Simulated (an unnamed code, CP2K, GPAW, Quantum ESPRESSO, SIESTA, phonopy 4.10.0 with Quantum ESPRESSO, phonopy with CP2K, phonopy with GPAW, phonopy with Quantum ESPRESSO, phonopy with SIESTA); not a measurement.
**VSi3 (Pm-3m): zone-centre modes from displaced atoms**

Aim: the zone-centre modes of VSi3 (Pm-3m) from the forces on displaced atoms, in more than one program.

Calculated with Quantum ESPRESSO 7.5; DFT PBE, scalar-relativistic, plane waves, JTH PAW pseudopotentials (first level).

The structure was built from a prototype and need not be the compound's stable phase.

### Step 1. The starting structure

Symmetry: Pm-3m, No. 221, cubic system. The conventional cell has a = 3.834 Å, b = 3.834 Å, c = 3.834 Å, α = 90.00°, β = 90.00°, γ = 90.00°. V has 12 Si at 2.71 Å nearest. Si has 4 V at 2.71 Å and 8 Si at 2.71 Å nearest. Farther neighbours are not listed.

### Step 2. A probe with smearing

A cheap run with smearing and empty bands tells whether the crystal has a gap, which sets the smearing width and the k meshes later on.

This step: DFT PBE, scalar-relativistic, plane waves, PAW; PAW set soft_1 (unnamed code).

input.yaml reads:

```yaml
crystal:
  lattice:
    - [3.83386172, 0.0, 0.0]
    - [0.0, 3.83386172, 0.0]
    - [0.0, 0.0, 3.83386172]
  atoms:
    - { symbol: V, position: [0.0, 0.0, 0.0] }
    - { symbol: Si, position: [0.0, 0.5, 0.5] }
    - { symbol: Si, position: [0.5, 0.0, 0.5] }
    - { symbol: Si, position: [0.5, 0.5, 0.0] }
kpoints:
  mp_grid: { grid: [6, 6, 6] }
hamiltonian:
  xc: pbe
  pseudopotentials: { kind: paw, paw: { folder: soft_1 } }
scf:
  occupations: { method: gaussian, width: 0.1 }
output:
  forces: true
  stress: true
  eigenvalues: true
```

Launch:

```sh
> dft run input.yaml --threads 4 --pin off --max-ram 9216MiB --backend cpu --events-out ev --progress --plain --runs-dir out
```

Numbers of over 12 decimals in the logs are rounded to 6 here.

The program printed:

```text
Engine: dft, aarch64-unknown-linux-gnu
Pseudopotentials: kind: paw
Pseudopotential: V, paw, valence charge 13, recommended cutoff 420 eV (normal), soft_1/V.paw
Pseudopotential: Si, paw, valence charge 4, recommended cutoff 420 eV (normal), soft_1/Si.paw
Functional definition: PBE
  parameter kappa = 0.804
  parameter beta = 0.066725
  exchange = pbe_x(kappa = kappa, mu = beta*pi^2/3)
  correlation = pbe_c(beta = beta)
Crystal: 4 atoms, lattice volume = 56.352 Å³
Basis set: ecut = 420 eV, 1141 PW (Γ), exchange–correlation on 54×54×54 points (8 copies of the dense FFT grid, shifted against one another)
Bands: 17, of which v1, the nominal top of the filled ones, is band 13 counted from 1 (12 counted from 0)
Symmetry: 48 space group operations
Space group: Pm-3m (ITA 221), of the structure as read, at distance tolerance 3.8e-5 Å
k-points: 20 of 216
Non-local potential: V, projectors of the file, l = 0: 3, l = 1: 2, l = 2: 3, l = 3: 1
[...]
E_closure    = -0.000000  (closes the sum)
  Σ components = -4818.883194   (vs F -4818.883194, Δ=0.00e0)
--- Forces (eV/Å), atoms counted from 1 ---
  atom   1  V      0.00000000     0.00000000    -0.00000000
  atom   2  Si    -0.00000000     0.00000000     0.00000000
  atom   3  Si    -0.00000000     0.00000000     0.00000000
  atom   4  Si    -0.00000000     0.00000000     0.00000000
  max |Σ_I F_I| component: 6.41e-31 eV/Å
--- Stress (GPa, compression-positive) ---
       -6.236038       0.000000       0.000000
        0.000000      -6.236038       0.000000
        0.000000       0.000000      -6.236038
  P = ⅓ Tr σ = -6.2360 GPa (-62.360 kbar)
--- Band table (eV; the first three rows and the last of 20) ---
  k-point 0: bands = [... 9 lower, 8.1823, 11.9032, 11.9032, 11.9032, 12.5129, 14.2345, 14.2345, 15.7676]
  k-point 1: bands = [... 9 lower, 9.5143, 11.7402, 11.7402, 11.9622, 13.0168, 13.3086, 14.7417, 15.6802]
  k-point 2: bands = [... 9 lower, 10.8795, 11.2126, 11.5156, 11.5156, 12.0860, 13.5151, 14.7048, 14.7048]
  k-point 19: bands = [... 9 lower, 7.0976, 7.0976, 12.0461, 12.8998, 12.8998, 13.9745, 13.9745, 13.9745]
[key lines of the parts left out:]
SCF converged after 7 iterations
Free energy (F): -4818.883194 eV
Fermi energy:    12.547406 eV
```

Elapsed: 0.42 s, on 4 threads of Arm Neoverse V2, shared host; peak memory 0.31 GiB; 1.3 s of CPU time.

Worked out from the results:

| Quantity | Value |
| --- | --- |
| pressure | -6.236 GPa |
| volume per atom | 14.09 Å³ |
| gap on the k-mesh | 0 eV |

No gap opens on this mesh, so smearing is kept; the start stands at -6.2 GPa.

### Step 3. Relaxing the cell, Quantum ESPRESSO PBE

A level has its own equilibrium cell, which is sought here; levels that aren't relaxed below take the first one's cell. Plane waves with JTH PAW potentials: the basis doesn't move with the atoms and converges with the cutoff.

This step: DFT PBE, scalar-relativistic, plane waves, JTH PAW pseudopotentials (Quantum ESPRESSO 7.5).

relax.py reads:

```python
import os
import numpy as np
from ase.io import read, write
from ase.calculators.espresso import Espresso, EspressoProfile
from ase.constraints import FixSymmetry
from ase.optimize import BFGS
from ase.filters import FrechetCellFilter

def calculator(label):
    return Espresso(profile=EspressoProfile(command='mpirun -n 4 pw.x -nk 4', pseudo_dir=os.path.abspath('pseudo')), directory=label,
                    pseudopotentials={'V': 'V.upf', 'Si': 'Si.upf'}, kpts=(12, 12, 12),
                    input_data=dict(ecutwfc=54.0, ecutrho=270.0, occupations='smearing', smearing='fd', degauss=0.00735, conv_thr=1e-10,
                                    mixing_beta=0.7, electron_maxstep=200, tprnfor=True, tstress=True, disk_io='none'))

atoms = read('POSCAR')
atoms.set_constraint(FixSymmetry(atoms, symprec=1e-3))
atoms.calc = calculator('relax')
opt = BFGS(FrechetCellFilter(atoms), trajectory='relax.traj')
if not opt.run(fmax=0.002, steps=80):
    raise RuntimeError('relaxation not converged')
print('cell', atoms.cell.cellpar().round(4), 'volume per atom', round(atoms.get_volume() / len(atoms), 4))
```

POSCAR reads:

```
V  Si
 1.0000000000000000
     3.8338617199999998    0.0000000000000000    0.0000000000000000
     0.0000000000000000    3.8338617199999998    0.0000000000000000
     0.0000000000000000    0.0000000000000000    3.8338617199999998
 V   Si 
   1   3
Direct
  0.0000000000000000  0.0000000000000000  0.0000000000000000
  0.0000000000000000  0.5000000000000000  0.5000000000000000
  0.5000000000000000  0.0000000000000000  0.5000000000000000
  0.5000000000000000  0.5000000000000000  0.0000000000000000
```

Launch:

```sh
> python relax.py
```

The program printed:

```text
[clock times left out]
Step          Energy          fmax
BFGS:    0    -4818.395813        0.533983
BFGS:    1    -4818.407406        0.482398
BFGS:    2    -4818.454979        0.043108
BFGS:    3    -4818.455366        0.002780
BFGS:    4    -4818.455365        0.000306
cell [ 3.7641  3.7641  3.7641 90.     90.     90.    ] volume per atom 13.3327
```

Relaxation path:

```tsv
step	energy less that of the first step (eV)	volume (Å³)
1	0.0000	56.35
2	-0.0116	56.03
3	-0.0592	53.11
4	-0.0596	53.35
5	-0.0596	53.33
```

```tsv
conventional cell, symmetrised	before	after	change
a (Å)	3.834	3.764	-1.8 %
b (Å)	3.834	3.764	-1.8 %
c (Å)	3.834	3.764	-1.8 %
volume (Å³/atom)	14.09	13.33	-5.4 %
```

Final coordinates:

```
CELL_PARAMETERS angstrom
3.76409 0.00000 0.00000
0.00000 3.76409 0.00000
0.00000 0.00000 3.76409
ATOMIC_POSITIONS crystal
V 0.00000 0.00000 0.00000
Si 0.00000 0.50000 0.50000
Si 0.50000 0.00000 0.50000
Si 0.50000 0.50000 0.00000
```

Numbers from this step:

```
volume per atom : 13.33 Å³
```

The cutoff is raised for this step, since the stress converges more slowly than the forces and a low one would shrink the cell.

### Step 4. Forces on displaced atoms, Quantum ESPRESSO PBE (own cell)

At the zone centre all cells move alike, so single atoms of the unit cell are moved, by 0.01 Å along the few directions that symmetry leaves unlike.

forces.py reads:

```python
import os
import numpy as np
from ase.io import read, write
from ase.calculators.espresso import Espresso, EspressoProfile
from glob import glob

def calculator(label):
    return Espresso(profile=EspressoProfile(command='mpirun -n 4 pw.x -nk 4', pseudo_dir=os.path.abspath('pseudo')), directory=label,
                    pseudopotentials={'V': 'V.upf', 'Si': 'Si.upf'}, kpts=(12, 12, 12),
                    input_data=dict(ecutwfc=40.0, ecutrho=200.0, occupations='smearing', smearing='fd', degauss=0.00735, conv_thr=1e-10,
                                    mixing_beta=0.7, electron_maxstep=200, tprnfor=True, tstress=False, disk_io='none'))

forces = []
for name in sorted(glob('POSCAR-*')):
    atoms = read(name, format='vasp')
    atoms.calc = calculator(name.replace('POSCAR', 'disp'))
    forces.append(atoms.get_forces())
    print(name, 'energy', round(atoms.get_potential_energy(), 6), 'eV  largest force', round(float(abs(forces[-1]).max()), 5), 'eV/A', flush=True)
np.save('forces.npy', np.array(forces))
```

POSCAR reads:

```
V  Si
 1.0000000000000000
     3.7640878999999985    0.0000000000000000    0.0000000000000000
     0.0000000000000000    3.7640878999999985    0.0000000000000000
     0.0000000000000000    0.0000000000000000    3.7640878999999985
 V   Si 
   1   3
Direct
  0.0000000000000000  0.0000000000000000  0.0000000000000000
  0.0000000000000000  0.5000000000000000  0.5000000000000000
  0.5000000000000000  0.0000000000000000  0.5000000000000000
  0.5000000000000000  0.5000000000000000  0.0000000000000000
```

displace.py reads:

```python
import phonopy
from phonopy.interface.calculator import read_crystal_structure, write_supercells_with_displacements

cell, info = read_crystal_structure('POSCAR', interface_mode='vasp')
ph = phonopy.Phonopy(cell, supercell_matrix=[1, 1, 1], primitive_matrix='P')
ph.generate_displacements(distance=0.01)
write_supercells_with_displacements('vasp', ph.supercell, ph.supercells_with_displacements)
ph.save('phonopy_disp.yaml')
print(len(ph.supercells_with_displacements), 'displaced supercells of', len(ph.supercell), 'atoms')
```

Launch:

```sh
> python displace.py
> python forces.py
```

The program printed:

```text
POSCAR-001 energy -4818.45461 eV  largest force 0.02284 eV/A
POSCAR-002 energy -4818.454525 eV  largest force 0.03208 eV/A
```

The largest force components lie between 0.023 and 0.032 eV/Å. The forces are taken at 40 Ry, well under the cutoff of the relaxation, so they carry a larger basis error.

### Step 5. Force constants by phonopy, Quantum ESPRESSO PBE (own cell)

Forces over shifts give the constants, symmetry fills in the rest, and the drift of the forces is removed so that the acoustic modes vanish at Γ.

phonons.py reads:

```python
import numpy as np
import phonopy

ph = phonopy.load('phonopy_disp.yaml', produce_fc=False, is_nac=False)
f = np.load('forces.npy')
ph.forces = f - f.mean(axis=1, keepdims=True)
ph.produce_force_constants()
ph.symmetrize_force_constants()
ph.run_qpoints([[0, 0, 0]])
print('THz', np.round(ph.qpoints.frequencies[0], 3))
ph.set_irreps([0, 0, 0], degeneracy_tolerance=0.05)
ph.show_irreps()
```

Launch:

```sh
> python phonons.py
```

The program printed:

```text
THz [-1.1   -1.1   -1.1   -0.     0.     0.     6.395  6.395  6.395  8.293
  8.293  8.293]

-------------------------------
  Irreducible representations
-------------------------------
q-point: [0. 0. 0.]
Point group: m-3m
Point group at q-point: m-3m

Original rotation matrices:

     1         2         3         4         5         6
 --------  --------  --------  --------  --------  --------
  1  0  0  -1  0  0   0 -1  0   0  1  0  -1  0  0   1  0  0
  0  1  0   0 -1  0   1  0  0  -1  0  0   0 -1  0   0  1  0
  0  0  1   0  0 -1   0  0  1   0  0 -1   0  0  1   0  0 -1

     7         8         9        10        11        12
 --------  --------  --------  --------  --------  --------
  0  1  0   0 -1  0   1  0  0  -1  0  0   0 -1  0   0  1  0
 -1  0  0   1  0  0   0 -1  0   0  1  0  -1  0  0   1  0  0
  0  0  1   0  0 -1   0  0 -1   0  0  1   0  0 -1   0  0  1

    13        14        15        16        17        18
 --------  --------  --------  --------  --------  --------
 -1  0  0   1  0  0   0  1  0   0 -1  0   0  0  1   0  0 -1
  0  1  0   0 -1  0   1  0  0  -1  0  0   1  0  0  -1  0  0
  0  0 -1   0  0  1   0  0 -1   0  0  1   0  1  0   0 -1  0

    19        20        21        22        23        24
 --------  --------  --------  --------  --------  --------
  0  0  1   0  0 -1   0  0  1   0  0 -1   0  0  1   0  0 -1
  0 -1  0   0  1  0  -1  0  0   1  0  0   0  1  0   0 -1  0
  1  0  0  -1  0  0   0 -1  0   0  1  0  -1  0  0   1  0  0

    25        26        27        28        29        30
 --------  --------  --------  --------  --------  --------
  0  0 -1   0  0  1   0  0 -1   0  0  1   0  0 -1   0  0  1
  1  0  0  -1  0  0   0 -1  0   0  1  0  -1  0  0   1  0  0
  0 -1  0   0  1  0  -1  0  0   1  0  0   0  1  0   0 -1  0

    31        32        33        34        35        36
 --------  --------  --------  --------  --------  --------
  0  0 -1   0  0  1   0  1  0   0 -1  0   1  0  0  -1  0  0
[...]
37        38        39        40        41        42
 --------  --------  --------  --------  --------  --------
[...]
43        44        45        46        47        48
 --------  --------  --------  --------  --------  --------
[...]
Transformation matrix:

 1.000  0.000  0.000
 0.000  1.000  0.000
 0.000  0.000  1.000

Rotation matrices after transformation matrix:

     E         i        C4        S4       C4^2       sgh
 --------  --------  --------  --------  --------  --------
[...]
C4        S4       C4^2       sgh       C2        sgd
 --------  --------  --------  --------  --------  --------
[...]
C4^2       sgh       C2        sgd       C3        S6
 --------  --------  --------  --------  --------  --------
[...]
C2        sgd       C3        S6        C4        S4
 --------  --------  --------  --------  --------  --------
[...]
C3        S6        C2        sgd       C3        S6
 --------  --------  --------  --------  --------  --------
[...]
C4        S4        C3        S6        C4        S4
 --------  --------  --------  --------  --------  --------
[...]
0  1  0   0 -1  0   0  0  1   0  0 -1   0  0  1   0  0 -1
  1  0  0  -1  0  0   1  0  0  -1  0  0   0 -1  0   0  1  0

    C3        S6        C2        sgd       C3        S6
 --------  --------  --------  --------  --------  --------
  0 -1  0   0  1  0  -1  0  0   1  0  0   0 -1  0   0  1  0
  0  0  1   0  0 -1   0  0  1   0  0 -1   0  0 -1   0  0  1
 -1  0  0   1  0  0   0  1  0   0 -1  0   1  0  0  -1  0  0

    C2        sgd       C3        S6        C4        S4
 --------  --------  --------  --------  --------  --------
 -1  0  0   1  0  0   0  1  0   0 -1  0   1  0  0  -1  0  0
  0  0 -1   0  0  1   0  0 -1   0  0  1   0  0 -1   0  0  1
  0 -1  0   0  1  0  -1  0  0   1  0  0   0  1  0   0 -1  0

Character table:

  1 (  -1.100): T1u
    ( 3,   0.0) ( 3, 180.0) ( 1,   0.0) ( 1, 180.0) ( 1, 180.0) ( 1,   0.0)
    ( 1,   0.0) ( 1, 180.0) ( 1, 180.0) ( 1,   0.0) ( 1, 180.0) ( 1,   0.0)
    ( 1, 180.0) ( 1,   0.0) ( 1, 180.0) ( 1,   0.0) ( 0,   0.0) ( 0,   0.0)
    ( 1, 180.0) ( 1,   0.0) ( 0,   0.0) ( 0,   0.0) ( 1,   0.0) ( 1, 180.0)
    ( 0,   0.0) ( 0,   0.0) ( 1, 180.0) ( 1,   0.0) ( 0,   0.0) ( 0,   0.0)
    ( 1,   0.0) ( 1, 180.0) ( 0,   0.0) ( 0,   0.0) ( 1,   0.0) ( 1, 180.0)
    ( 0,   0.0) ( 0,   0.0) ( 1, 180.0) ( 1,   0.0) ( 0,   0.0) ( 0,   0.0)
    ( 1, 180.0) ( 1,   0.0) ( 0,   0.0) ( 0,   0.0) ( 1,   0.0) ( 1, 180.0)

  4 (  -0.000): T1u
    ( 3,   0.0) ( 3, 180.0) ( 1,   0.0) ( 1, 180.0) ( 1, 180.0) ( 1,   0.0)
    ( 1,   0.0) ( 1, 180.0) ( 1, 180.0) ( 1,   0.0) ( 1, 180.0) ( 1,   0.0)
    ( 1, 180.0) ( 1,   0.0) ( 1, 180.0) ( 1,   0.0) ( 0,   0.0) ( 0,   0.0)
    ( 1, 180.0) ( 1,   0.0) ( 0,   0.0) ( 0,   0.0) ( 1,   0.0) ( 1, 180.0)
    ( 0,   0.0) ( 0,   0.0) ( 1, 180.0) ( 1,   0.0) ( 0,   0.0) ( 0,   0.0)
    ( 1,   0.0) ( 1, 180.0) ( 0,   0.0) ( 0,   0.0) ( 1,   0.0) ( 1, 180.0)
    ( 0,   0.0) ( 0,   0.0) ( 1, 180.0) ( 1,   0.0) ( 0,   0.0) ( 0,   0.0)
    ( 1, 180.0) ( 1,   0.0) ( 0,   0.0) ( 0,   0.0) ( 1,   0.0) ( 1, 180.0)

  7 (   6.395): T2u
[...]
10 (   8.293): T1u
    ( 3,   0.0) ( 3, 180.0) ( 1,   0.0) ( 1, 180.0) ( 1, 180.0) ( 1,   0.0)
    ( 1,   0.0) ( 1, 180.0) ( 1, 180.0) ( 1,   0.0) ( 1, 180.0) ( 1,   0.0)
    ( 1, 180.0) ( 1,   0.0) ( 1, 180.0) ( 1,   0.0) ( 0,   0.0) ( 0,   0.0)
    ( 1, 180.0) ( 1,   0.0) ( 0,   0.0) ( 0,   0.0) ( 1,   0.0) ( 1, 180.0)
    ( 0,   0.0) ( 0,   0.0) ( 1, 180.0) ( 1,   0.0) ( 0,   0.0) ( 0,   0.0)
    ( 1,   0.0) ( 1, 180.0) ( 0,   0.0) ( 0,   0.0) ( 1,   0.0) ( 1, 180.0)
    ( 0,   0.0) ( 0,   0.0) ( 1, 180.0) ( 1,   0.0) ( 0,   0.0) ( 0,   0.0)
    ( 1, 180.0) ( 1,   0.0) ( 0,   0.0) ( 0,   0.0) ( 1,   0.0) ( 1, 180.0)
```

Numbers from this step:

```
highest optical zone-centre mode (no LO-TO term) : 276.6 cm⁻¹
lowest optical zone-centre mode                  : -36.71 cm⁻¹
```

No LO-TO term; unit eigenvectors of the mass-weighted matrix. Modes at Γ, with each element's share of the kinetic energy (negative means imaginary):

```tsv
mode	frequency (cm⁻¹)	symmetry	V %	Si %
1	-36.7	T1u	49	51
2	-36.7	T1u	49	51
3	-36.7	T1u	49	51
4	0.0	T1u	38	62
5	0.0	T1u	38	62
6	0.0	T1u	38	62
7	213.3	T2u	0	100
8	213.3	T2u	0	100
9	213.3	T2u	0	100
10	276.6	T1u	13	87
11	276.6	T1u	13	87
12	276.6	T1u	13	87
```

Displacements in mode 2 (-36.7 cm⁻¹), the largest set to 1:
```
V1   0.75  0.59  0.60
Si2 -1.00 -0.14 -0.14
Si3 -0.18 -0.79 -0.14
Si4 -0.18 -0.14 -0.80
```

Displacements in mode 11 (276.6 cm⁻¹), the largest set to 1:
```
V1   0.49  0.00  0.00
Si2  1.00  0.00  0.00
Si3 -0.94  0.00  0.00
Si4 -0.94  0.00  0.00
```

The lowest optical mode at Γ is imaginary, 37i cm⁻¹.

### Step 6. The level's own cell, GPAW PBE

A level has its own equilibrium cell, which is sought here; levels that aren't relaxed below take the first one's cell. Plane waves don't move with the atoms and converge with the cutoff; the PAW setups add fixed atomic parts.

This step: DFT PBE, scalar-relativistic, plane waves, GPAW PAW setups (GPAW 26.7.0).

relax.py reads:

```python
import os
import numpy as np
from ase.io import read, write
from gpaw import GPAW, PW, FermiDirac
from ase.constraints import FixSymmetry
from ase.optimize import BFGS
from ase.filters import FrechetCellFilter

def calculator(label):
    return GPAW(mode=PW(650), xc='PBE', kpts={'size': (12, 12, 12), 'gamma': True}, occupations=FermiDirac(0.1),
                convergence={'forces': 1e-4, 'density': 1e-7}, maxiter=200, txt=label + '.txt')

atoms = read('POSCAR')
atoms.set_constraint(FixSymmetry(atoms, symprec=1e-3))
atoms.calc = calculator('relax')
opt = BFGS(FrechetCellFilter(atoms), trajectory='relax.traj')
if not opt.run(fmax=0.002, steps=80):
    raise RuntimeError('relaxation not converged')
print('cell', atoms.cell.cellpar().round(4), 'volume per atom', round(atoms.get_volume() / len(atoms), 4))
```

POSCAR is that of step 4.

Launch:

```sh
> mpirun -n 4 gpaw python relax.py
```

The program printed:

```text
[clock times left out]
Step          Energy          fmax
BFGS:    0      -23.896291        0.041641
BFGS:    1      -23.896363        0.036930
BFGS:    2      -23.896632        0.000214
cell [ 3.769  3.769  3.769 90.    90.    90.   ] volume per atom 13.3854
cell [ 3.769  3.769  3.769 90.    90.    90.   ] volume per atom 13.3854
cell [ 3.769  3.769  3.769 90.    90.    90.   ] volume per atom 13.3854
cell [ 3.769  3.769  3.769 90.    90.    90.   ] volume per atom 13.3854
```

Hardware: 4 MPI ranks.

Relaxation path:

```tsv
step	energy less that of the first step (eV)	volume (Å³)
1	0.0000	53.33
2	-0.0001	53.35
3	-0.0003	53.54
```

```tsv
conventional cell, symmetrised	before	after	change
a (Å)	3.764	3.769	+0.1 %
b (Å)	3.764	3.769	+0.1 %
c (Å)	3.764	3.769	+0.1 %
volume (Å³/atom)	13.33	13.39	+0.4 %
```

Final coordinates:

```xyz
4
Lattice="3.7690 0.0000 0.0000 0.0000 3.7690 0.0000 0.0000 0.0000 3.7690" Properties=species:S:1:pos:R:3 pbc="T T T"
V     0.0000    0.0000    0.0000
Si    0.0000    1.8845    1.8845
Si    1.8845    0.0000    1.8845
Si    1.8845    1.8845    0.0000
```

Numbers from this step:

- volume per atom: 13.39 Å³

Its volume is 0.4 % above that of the first level. The cutoff is raised for this step, since the stress converges more slowly than the forces and a low one would shrink the cell.

### Step 7. Displaced cells, GPAW PBE (own cell)

forces.py reads:

```python
import os
import numpy as np
from ase.io import read, write
from gpaw import GPAW, PW, FermiDirac
from glob import glob
from ase.parallel import parprint, world

def calculator(label):
    return GPAW(mode=PW(600), xc='PBE', kpts={'size': (12, 12, 12), 'gamma': True}, occupations=FermiDirac(0.1),
                convergence={'forces': 1e-4, 'density': 1e-7}, maxiter=200, txt=label + '.txt')

forces = []
for name in sorted(glob('POSCAR-*')):
    atoms = read(name, format='vasp')
    atoms.calc = calculator(name.replace('POSCAR', 'disp'))
    forces.append(atoms.get_forces())
    parprint(name, 'energy', round(atoms.get_potential_energy(), 6), 'eV  largest force', round(float(abs(forces[-1]).max()), 5), 'eV/A', flush=True)
if world.rank == 0:
    np.save('forces.npy', np.array(forces))
```

POSCAR reads:

```
V  Si
 1.0000000000000000
     3.7690382999999996    0.0000000000000000    0.0000000000000000
     0.0000000000000000    3.7690382999999996    0.0000000000000000
     0.0000000000000000    0.0000000000000000    3.7690382999999996
 V   Si 
   1   3
Direct
  0.0000000000000000  0.0000000000000000  0.0000000000000000
  0.0000000000000000  0.5000000000000000  0.5000000000000000
  0.5000000000000000  0.0000000000000000  0.5000000000000000
  0.5000000000000000  0.5000000000000000  0.0000000000000000
```

displace.py is that of step 4.

Launch:

```sh
> python displace.py
> mpirun -n 4 gpaw python forces.py
```

The program printed:

```text
POSCAR-001 energy -23.824041 eV  largest force 0.02289 eV/A
POSCAR-002 energy -23.823958 eV  largest force 0.03161 eV/A
```

Hardware: 4 MPI ranks.

Worked out from the results:

| Quantity | Value |
| --- | --- |
| net force left over, by displaced cell | 0, 0 eV/Å |

The largest force components lie between 0.023 and 0.032 eV/Å.

(Continued in part 2 of 3.)

[Host names and launcher messages were left out of these logs when they were recorded.]

[Logs are printed without paths, hosts, clocks, repeated set-up lines and the standing remarks that a program may print on its own settings, such as how far it seeks lower states.]

[Hosts, paths, dates, database ids (printed as entryN), source tags and the programs' standing remarks are cut or masked in the printed files.]
